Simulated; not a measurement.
**HfB2 (P6/mmm): electron–phonon coupling and resistivity**

The plan: relax HfB2 (P6/mmm), check its phonons, and, if the lattice is stable, compute its Eliashberg function and ρ(T).

Calculated with an electronic-structure code; DFT PBE, scalar-relativistic, plane waves, PAW; PAW set soft_1.

## 1. The starting structure

It takes space group P6/mmm (No. 191, hexagonal). The conventional cell has a = 3.140 Å, b = 3.140 Å, c = 3.480 Å, α = 90.00°, β = 90.00°, γ = 120.00°. Hf has 12 B at 2.51 Å nearest. B has 3 B at 1.81 Å and 6 Hf at 2.51 Å nearest. Farther neighbours are not listed.

## 2. Relaxing cell and atoms

Lattice constant and positions set the bands and the force constants, so the cell is relaxed first.

Input file input.yaml:

```yaml
crystal:
  lattice:
    - [3.14, 0.0, 0.0]
    - [-1.57, 2.7193197679, 0.0]
    - [0.0, 0.0, 3.48]
  atoms:
    - { symbol: Hf, position: [0.0, 0.0, 0.0] }
    - { symbol: B, position: [0.3333333333, 0.6666666667, 0.5] }
    - { symbol: B, position: [0.6666666667, 0.3333333333, 0.5] }
kpoints:
  mp_grid: { grid: [12, 12, 8] }
hamiltonian:
  xc: pbe
  pseudopotentials: { kind: paw, paw: { folder: soft_1 } }
scf:
  occupations: { method: gaussian, width: 0.1 }
output:
  forces: true
  stress: true
  eigenvalues: true
relax:
  adjacent_minimum: "off"
  f_tol: 0.005
  max_steps: 80
  cell: { stress_tol: 0.05 }
```

The run is started by

```console
$ dft run input.yaml --threads 16 --pin off --max-ram 92160MiB --backend cuda --events-out ev --progress --plain --runs-dir out --max-vram 78GiB
```

Numbers of over 12 decimals in the logs are rounded to 6 here.

The program printed:

```text
Engine: dft, aarch64-unknown-linux-gnu
Pseudopotentials: kind: paw
Pseudopotential: Hf, paw, valence charge 26, recommended cutoff 420 eV (normal), soft_1/Hf.paw
Pseudopotential: B, paw, valence charge 3, recommended cutoff 420 eV (normal), soft_1/B.paw
Functional definition: PBE
  parameter kappa = 0.804
  parameter beta = 0.066725
  exchange = pbe_x(kappa = kappa, mu = beta*pi^2/3)
  correlation = pbe_c(beta = beta)
[...]
Crystal: 3 atoms, lattice volume = 29.715 Å³
Basis set: ecut = 420 eV, 563 PW (Γ), exchange–correlation on 48×48×48 points (8 copies of the dense FFT grid, shifted against one another)
Bands: 20, of which v1, the nominal top of the filled ones, is band 16 counted from 1 (15 counted from 0)
Symmetry: 24 space group operations
Space group: P6/mmm (ITA 191), of the structure as read, at distance tolerance 3.1e-5 Å
k-points: 95 of 1152
Non-local potential: Hf, projectors of the file, l = 0: 3, l = 1: 2, l = 2: 2, l = 3: 3
Non-local potential: B, projectors of the file, l = 0: 2, l = 1: 2, l = 2: 1
PAW form: soft (Blöchl's): semilocal exchange-correlation on the pseudo side does not see the compensation charge
PAW one-centre angular grid: Hf, 590 points (default); XC on 64 Gauss nodes
PAW one-centre angular grid: B, 110 points (default); XC on 64 Gauss nodes
Initial density: superposition of atomic densities (chi_scale 0.1, normalization cell, long waves kept (reshape's long-wave potential 0.00 eV rms))
Initial wavefunctions: pseudopotential atomic-orbital guess
[...]
Functional: x = pbe(κ = 0.804, μ = 0.219515), c = pbe(β = 0.066725)
SCF iter   1: F=—  HF=-16037.753280 eV  |F-HF|=—  |Δ(HF+E_count)|=         —  Δρ=6.71e-2  dr2=2.15e0  ethr=3.10e-3  ⟨swp⟩=3.8  Hψ=7634  notcnv=0
preconditioner: auto → none  [insulator: Δε(μ)=0.290 eV  Ē_g=16.654 eV  σ=0.100 eV  W_gap=0.65  n_scr=8 (ndim 8)  ℏωp=37.3 eV  f_vac=0.000  D(μ)=0.24/eV (n_scr^D=0)  ε∞_Penn≈6.0]
SCF iter   2: F=—  HF=-16037.170894 eV  |F-HF|=—  |Δ(HF+E_count)|=   5.82e-1  Δρ=2.65e-2  dr2=3.10e-1  ethr=3.10e-3  ⟨swp⟩=3.0  Hψ=4614  notcnv=0
[...]
SCF iter   8: F=-16037.064684 eV  HF=-16037.064684 eV  |F-HF|=6.07e-9  |Δ(HF+E_count)|=   9.03e-8  Δρ=5.51e-6  dr2=8.11e-9  ethr=3.13e-10  ⟨swp⟩=4.6  Hψ=7269  notcnv=0
SCF 1 converged in 8 iterations: F = -16037.064684 eV  dr2 = 8.11e-9
  greatest PAW one-centre occupation: 0.998 electrons in one spin orbital (limit 2), on the Hf atom at site 0 (counted from 0), in its partial waves of l = 0
relax step   1: F+E_penalty+E_count = -16037.06468368 eV  Δ(F+E_penalty+E_count) = +0.000e0 eV  max|allowed force component| = 1.480e-16 eV/Å  Δτ_max = 0.0000 Å  P = +1.320 GPa  Ω = 29.715 Å³  (8 SCF iters, dr2 threshold 1.00e-7 eV, accepted)
[...]
Crystal: 3 atoms, lattice volume = 29.938 Å³
[...]
iter 1 solved again at ethr=9.42e-7 eV; its pass at ethr=3.10e-3 eV (dr2=3.02e-4 eV) is discarded
SCF iter   1: F=—  HF=-16037.064935 eV  |F-HF|=—  |Δ(HF+E_count)|=         —  Δρ=7.96e-4  dr2=3.16e-4  ethr=9.42e-7  ⟨swp⟩=2.0  Hψ=10502  notcnv=0
preconditioner: auto → none  [insulator: Δε(μ)=0.167 eV  Ē_g=17.454 eV  σ=0.100 eV  W_gap=0.55  n_scr=8 (ndim 8)  ℏωp=37.2 eV  f_vac=0.000  D(μ)=0.14/eV (n_scr^D=0)  ε∞_Penn≈5.5]
SCF iter   2: F=—  HF=-16037.064913 eV  |F-HF|=—  |Δ(HF+E_count)|=   2.22e-5  Δρ=3.30e-4  dr2=5.52e-5  ethr=9.42e-7  ⟨swp⟩=2.0  Hψ=3238  notcnv=0
[...]
SCF iter   4: F=-16037.064952 eV  HF=-16037.064952 eV  |F-HF|=3.10e-7  |Δ(HF+E_count)|=   1.49e-7  Δρ=4.17e-5  dr2=2.71e-7  ethr=9.37e-10  ⟨swp⟩=6.5  Hψ=11435  notcnv=0
SCF 2 converged in 4 iterations: F = -16037.064952 eV  dr2 = 2.71e-7
relax step   2: F+E_penalty+E_count = -16037.06495158 eV  Δ(F+E_penalty+E_count) = -2.679e-4 eV  max|allowed force component| = 1.604e-16 eV/Å  Δτ_max = 0.0000 Å  P = -0.489 GPa  Ω = 29.938 Å³  energy of the carried Pulay correction = -1.822e-4 eV  (4 SCF iters, dr2 threshold 3.00e-7 eV, accepted)
[...]
Crystal: 3 atoms, lattice volume = 29.884 Å³
[...]
iter 1 solved again at ethr=5.97e-8 eV; its pass at ethr=3.10e-3 eV (dr2=1.91e-5 eV) is discarded
[...]
SCF iter   4: F=-16037.065213 eV  HF=-16037.065213 eV  |F-HF|=2.00e-9  |Δ(HF+E_count)|=   2.49e-7  Δρ=1.95e-5  dr2=3.00e-8  ethr=9.37e-10  ⟨swp⟩=6.0  Hψ=11045  notcnv=0
SCF 3 converged in 4 iterations: F = -16037.065213 eV  dr2 = 3.00e-8
relax step   3: F+E_penalty+E_count = -16037.06521255 eV  Δ(F+E_penalty+E_count) = -2.610e-4 eV  max|allowed force component| = 1.480e-16 eV/Å  Δτ_max = 0.0000 Å  P = -0.105 GPa  Ω = 29.884 Å³  energy of the carried Pulay correction = -1.430e-4 eV  (4 SCF iters, dr2 threshold 3.00e-7 eV, accepted)
[...]
relax step   4: F+E_penalty+E_count = -16037.06523898 eV  Δ(F+E_penalty+E_count) = -2.643e-5 eV  max|allowed force component| = 1.789e-16 eV/Å  Δτ_max = 0.0000 Å  P = +0.001 GPa  Ω = 29.873 Å³  energy of the carried Pulay correction = -1.321e-4 eV  (3 SCF iters, dr2 threshold 9.62e-8 eV, accepted)
[...]
iter 1 solved again at ethr=4.56e-9 eV; its pass at ethr=3.10e-3 eV (dr2=1.46e-6 eV) is discarded
SCF iter   1: F=—  HF=-16037.065352 eV  |F-HF|=—  |Δ(HF+E_count)|=         —  Δρ=1.65e-4  dr2=2.45e-7  ethr=4.56e-9  ⟨swp⟩=4.0  Hψ=14533  notcnv=0
SCF iter   2: F=—  HF=-16037.065373 eV  |F-HF|=—  |Δ(HF+E_count)|=   2.17e-5  Δρ=8.29e-5  dr2=8.32e-8  ethr=7.66e-10  ⟨swp⟩=2.0  Hψ=3421  notcnv=0
SCF iter   3: F=—  HF=-16037.065376 eV  |F-HF|=—  |Δ(HF+E_count)|=   3.05e-6  Δρ=3.93e-5  dr2=1.90e-8  ethr=2.60e-10  ⟨swp⟩=2.0  Hψ=3315  notcnv=0
SCF iter   4: F=—  HF=-16037.065377 eV  |F-HF|=—  |Δ(HF+E_count)|=   8.81e-7  Δρ=4.12e-6  dr2=2.61e-10  ethr=5.94e-11  ⟨swp⟩=2.0  Hψ=3039  notcnv=0
SCF iter   5: F=-16037.065377 eV  HF=-16037.065377 eV  |F-HF|=3.06e-10  |Δ(HF+E_count)|=   9.27e-9  Δρ=7.87e-7  dr2=1.85e-11  ethr=1.00e-12  ⟨swp⟩=7.9  Hψ=11921  notcnv=0
SCF 5 converged in 5 iterations: F = -16037.065377 eV  dr2 = 1.85e-11
relax step   5: F+E_penalty+E_count = -16037.06537731 eV  Δ(F+E_penalty+E_count) = -1.383e-4 eV  max|allowed force component| = 1.419e-16 eV/Å  Δτ_max = 0.0000 Å  P = +0.007 GPa  Ω = 29.873 Å³  stress off target by 7.82e-3 GPa  SCF on the basis re-selected at this cell (its energy is not comparable with the rows above)  (5 SCF iters)
basis re-selected at this cell: Δ(F+E_penalty+E_count) = -1.383e-4 eV, ΔP = +0.006 GPa vs the last step (what re-selecting the basis moved, of the pressure what is left beyond the Pulay correction that the steps carried, after the strain that the cell walked since its last selection, with what the two solves' SCF thresholds leave and, on support functions, any second-order correction that the steps lacked; it is no m [...]
SCF converged after 5 iterations
Free energy (F): -16037.065377 eV
Harris-Foulkes:  -16037.065377 eV  (|F-HF|=3.06e-10)
Internal energy: -16037.064681 eV  (E = F + TS)
E sigma→0 (E₀):  -16037.065029 eV
Entropy (-TS):   -0.000696 eV (-0.232 meV/atom)
Fermi energy:    19.038526 eV
--- Per-component energies (eV) ---
  E_band       = 82.317239
  E_kinetic    = 510.617752
  E_local      = -6530.548505  (includes V_loc(G=0)·N_el)
  E_nonlocal   = 75.129794
  E_hartree    = 3214.149382
  E_xc         = -334.390982
  E_vxc        = -335.224683  (∫ρ·V_xc dr)
  E_paw        = -7854.460480  (= ΣΔE_a)
  E_vpaw       = -65.956000  (= ΣTr[D̂ρ^β])
  E_aug_tail   = 0.000111  (compensation charges beyond the density's cutoff)
  E_ewald      = -5117.561753
  E_smearing   = -0.000696  (= −TS)
  E_closure    = -0.000000  (closes the sum)
  Σ components = -16037.065377   (vs F -16037.065377, Δ=0.00e0)
--- Forces (eV/Å), atoms counted from 1 ---
  atom   1  Hf     0.00000000     0.00000000     0.00000000
  atom   2  B      0.00000000    -0.00000000     0.00000000
  atom   3  B     -0.00000000     0.00000000     0.00000000
  max |Σ_I F_I| component: 1.85e-17 eV/Å
--- Stress (GPa, compression-positive) ---
        0.007816      -0.000000       0.000000
        0.000000       0.007816       0.000000
        0.000000       0.000000       0.006442
  P = ⅓ Tr σ = 0.0074 GPa (0.074 kbar)
--- Band table (eV; the first three rows and the last of 95) ---
  k-point 0: bands = [... 12 lower, 16.0718, 16.1902, 16.1902, 16.3244, 23.0580, 23.0580, 23.6705, 23.6705]
  k-point 1: bands = [... 12 lower, 14.5855, 16.3492, 16.3492, 17.7278, 21.7424, 21.7424, 23.1631, 23.1631]
  k-point 2: bands = [... 12 lower, 12.9501, 16.8081, 16.8081, 19.2141, 20.4649, 20.4649, 21.9914, 21.9914]
  k-point 94: bands = [... 12 lower, 10.0003, 13.5806, 15.9145, 15.9145, 23.4702, 24.4632, 25.9254, 25.9254]
--- Relaxed structure (4 steps of the walk, 4 accepted, 1 SCFs on fresh bases) ---
  F+E_penalty+E_count = -16037.06537731 eV   max|allowed force component| = 1.419e-16 eV/Å   (the final SCF, on the basis selected at the relaxed cell)
  cell:  # Å, volume = 29.8730 Å³
    - [3.143980, 0.0, 0.0]
    - [-1.571990, 2.722767, 0.0]
    - [0.0, 0.0, 3.489709]
  atoms:
    - { symbol: Hf, position: [0, 0, 0.0] }
    - { symbol: B, position: [0.333333, 0.666667, 0.500000] }
    - { symbol: B, position: [0.666667, 0.333333, 0.500000] }
```

It took 3 s on 1 × NVIDIA GB200 with 16 threads of Arm Neoverse V2, shared host; peak memory 1.1 GiB.

Step by step:

```
step  energy less that of the first step (eV)  largest force component (eV/Å)  pressure (GPa)  volume (Å³)
   1                                   0.0000                          0.0000            1.32        29.71
   2                                  -0.0003                          0.0000           -0.49        29.94
   3                                  -0.0005                          0.0000           -0.11        29.88
   4                                  -0.0006                          0.0000            0.00        29.87
  5*                                  -0.0007                          0.0000            0.01        29.87
```

Relaxation steps marked * repeat the geometry before them on a plane-wave basis chosen anew for their cell, so energy and pressure can jump there.

Forces are held to the 24 operations that the run works with; a distortion that breaks them can't arise in this run.

```
conventional cell, symmetrised  before  after  change
                         a (Å)   3.140  3.144  +0.1 %
                         b (Å)   3.140  3.144  +0.1 %
                         c (Å)   3.480  3.490  +0.3 %
              volume (Å³/atom)    9.90   9.96  +0.5 %
```

Final coordinates:

```cif
data_structure
_symmetry_space_group_name_H-M 'P 1'
_symmetry_Int_Tables_number 1
_cell_length_a 3.1440
_cell_length_b 3.1440
_cell_length_c 3.4897
_cell_angle_alpha 90.000
_cell_angle_beta 90.000
_cell_angle_gamma 120.000
_cell_volume 29.87
loop_
_atom_site_label
_atom_site_type_symbol
_atom_site_fract_x
_atom_site_fract_y
_atom_site_fract_z
_atom_site_occupancy
Hf1 Hf 0.00000 0.00000 0.00000 1
B2 B 0.33333 0.66667 0.50000 1
B3 B 0.66667 0.33333 0.50000 1
```

Numbers from this step:

```
pressure          : 0.007358 GPa
volume per atom   : 9.958 Å³/atom
metallic on mesh  : yes
gap on the k-mesh : 0 eV
```

The largest force is now zero by symmetry and the largest stress component 0.0078 GPa.

## 3. Relaxing tightly for phonons

No force is left; the cell is relaxed once more with another smearing and tight thresholds.

input.yaml, the sections that differ from step 2:

```yaml
crystal:
  lattice:
    - [3.1439804337, 0.0, 0.0]
    - [-1.5719902168, 2.7227669246, 0.0]
    - [0.0, 0.0, 3.489709352]
  atoms:
    - { symbol: Hf, position: [0.0, 0.0, 0.0] }
    - { symbol: B, position: [0.3333333333, 0.6666666667, 0.5] }
    - { symbol: B, position: [0.6666666667, 0.3333333333, 0.5] }
scf:
  occupations: { method: methfessel_paxton, width: 0.2 }
relax:
  adjacent_minimum: "off"
  f_tol: 0.001
  max_steps: 60
  cell: { stress_tol: 0.01 }
# kpoints, hamiltonian, output: as in step 2
```

The program printed:

```text
[the first part of the log is left out]
  E_vxc        = -335.223624  (∫ρ·V_xc dr)
  E_paw        = -7854.459784  (= ΣΔE_a)
  E_vpaw       = -65.954323  (= ΣTr[D̂ρ^β])
  E_aug_tail   = 0.000111  (compensation charges beyond the density's cutoff)
  E_ewald      = -5117.491781
  E_smearing   = 0.000560  (= −TS)
  E_closure    = 0.000000  (closes the sum)
  Σ components = -16037.064834   (vs F -16037.064834, Δ=0.00e0)
[...]
--- Stress (GPa, compression-positive) ---
       -0.001752       0.000000       0.000000
        0.000000      -0.001752      -0.000000
        0.000000      -0.000000      -0.000631
  P = ⅓ Tr σ = -0.0014 GPa (-0.014 kbar)
--- Band table (eV; the first three rows and the last of 95) ---
[...]
--- Relaxed structure (3 steps of the walk, 3 accepted, 1 SCFs on fresh bases) ---
[...]
cell:  # Å, volume = 29.8739 Å³
    - [3.143912, -2.8866991745966573e-11, 0]
    - [-1.571956, 2.722708, 0]
    - [0, 0.0, 3.489959]
  atoms:
    - { symbol: Hf, position: [0, 0, 0] }
    - { symbol: B, position: [0.333333, 0.666667, 0.5] }
    - { symbol: B, position: [0.666667, 0.333333, 0.5] }
```

Elapsed: 2.6 s, on 1 × NVIDIA GB200 with 16 threads; peak memory 1 GiB; 7.5 s of CPU time.

Little changed from the start: no atom moved by 0.005 Å and no cell edge by 0.1 %.

This step gave:

| Quantity | Value |
| --- | --- |
| pressure | -0.001378 GPa |

The largest force is now zero by symmetry and the largest stress component 0.0018 GPa, small enough for phonons.

(Part 1 of 3 ends here.)

[Logs are printed without paths, hosts, clocks, repeated set-up lines and the standing remarks that a program may print on its own settings, such as how far it seeks lower states.]

[Hosts, paths, dates, database ids (printed as entryN), source tags and the programs' standing remarks are cut or masked in the printed files.]
